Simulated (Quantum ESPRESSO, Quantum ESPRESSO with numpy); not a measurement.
Computed results, one entry a study.

```
! title: Carriers in Zn2SeS ([001] superlattice of 1 + 1 monolayers, cell built by hand)
! method: DFT PBEsol, scalar-relativistic, plane waves, GBRV ultrasoft pseudopotentials
! program: Quantum ESPRESSO 7.5 and Quantum ESPRESSO with numpy post-processing
! settings of one run: cutoff 45 Ry, 6×6×4 k-mesh, fixed occupations, SCF threshold 1.00e-11 Ry
! cost: 6 runs, 5.7 min in all on 4 MPI ranks of Intel Xeon at 2.70GHz, shared host (the runs of this entry)
! notes: The structure was built from a prototype and need not be the compound’s stable phase. At 300 K and 1e18 cm⁻³ the holes give a Lorenz number of 2.19e-8 V²/K², against 1.86e-8 for one parabolic band: non-parabolic or further bands raise it, and so does an edge that the interpolation resolves poorly, so the value is rough. Semilocal functionals usually give gaps that are too small, and light masses that are too light along with them. Spin–orbit coupling is left out, which can shift and split bands of the heavier elements. The cell was built by hand with ideal stacking and relaxed free-standing, without a substrate.
! gap: 1.559 eV, direct
! valence-band maximum: Γ
! conduction-band minimum: Γ
! electron masses (mₑ): 0.128, 0.129, 0.129
! hole masses along [100], from the top branch down (mₑ): 3.61, 0.112, 0.618
! hole masses along [001], from the top branch down (mₑ): 0.638, 0.638, 0.135
! Seebeck coefficient at 300 K, p-type 1e19 cm⁻³ (x, y, z): 364, 364, 347 µV/K
CELL_PARAMETERS angstrom
3.88280 0.00000 0.00000
0.00000 3.88280 0.00000
0.00000 0.00000 5.48514
ATOMIC_POSITIONS crystal
Zn 0.50000 0.00000 0.73663
Se 0.50000 0.50000 0.00000
Zn 0.00000 0.50000 0.26337
S 0.00000 0.00000 0.50000
```

[Launcher and loader lines and one remark on files are left out of these logs.]

[Logs are printed without paths, hosts, clocks, repeated set-up lines and the standing remarks that a program may print on its own settings, such as how far it seeks lower states.]

[Hosts, paths, dates, database ids (printed as entryN), source tags and the programs' standing remarks are cut or masked in the printed files.]
